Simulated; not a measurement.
Entries from a set of simulations; values are calculated unless marked as measured.

### Wurtzite SiC, size series (2400 atoms): a single point

The cell holds 2400 atoms: 1200 Si and 1200 C. Cell: a = 30.760 Å, b = 30.760 Å, c = 30.288 Å, α = 90.0°, β = 90.0°, γ = 120.0°. It derives from SiC (wurtzite), repeated 10×10×6. wurtzite SiC (a = 3.076 A, c = 5.048 A), 10 x 10 x 6 conventional cells; every coordinate displaced by a Gaussian of 0.08 A.

- method: Kohn-Sham DFT, PBE, PAW (set soft_2), localised support functions (medium) (and 4 further levels or steps)
- program: unnamed code
- settings of one run: cutoff 420 eV, 1×1×1 k-mesh, fixed occupations, threads 32, repeats 1×1×1, support accuracy medium, density matrix full, support spacing 0.228497 Å, support radius 3.44104 Å, PAW set soft 2
- cost: 5 runs, 5.6 min in all on 1 × NVIDIA GB200 with 32 threads of Arm Neoverse V2, shared host (the runs of this entry)
- notes: One k-point samples the zone, so gaps and level spacings can miss the band edges. The program’s warnings: band table not solved further and symmetry auto disabled. The geometry was built by rule, was displaced at random and isn’t relaxed at this level: its force components are 2.6 eV/Å r.m.s. Only the Γ point is sampled, in a cell whose shortest periodic width is 27 Å.
- free energy per atom: -443.3343 eV/atom
- density: 3.219 g/cm³
- pressure: 9.32 GPa
- r.m.s. force component: 2.571 eV/Å
- spacing of highest filled and lowest empty level: 0.9238 eV
- wall time of the 5 DFT runs: 5.6 min

Between filled and empty levels lie 0.924 eV (at Γ alone); a semilocal functional tends to put such gaps too low. By these cutoffs all C atoms have 4 and all Si atoms have 4 bonded neighbours.

[Hosts, paths, dates, database ids (printed as entryN), source tags and the programs' standing remarks are cut or masked in the printed files.]
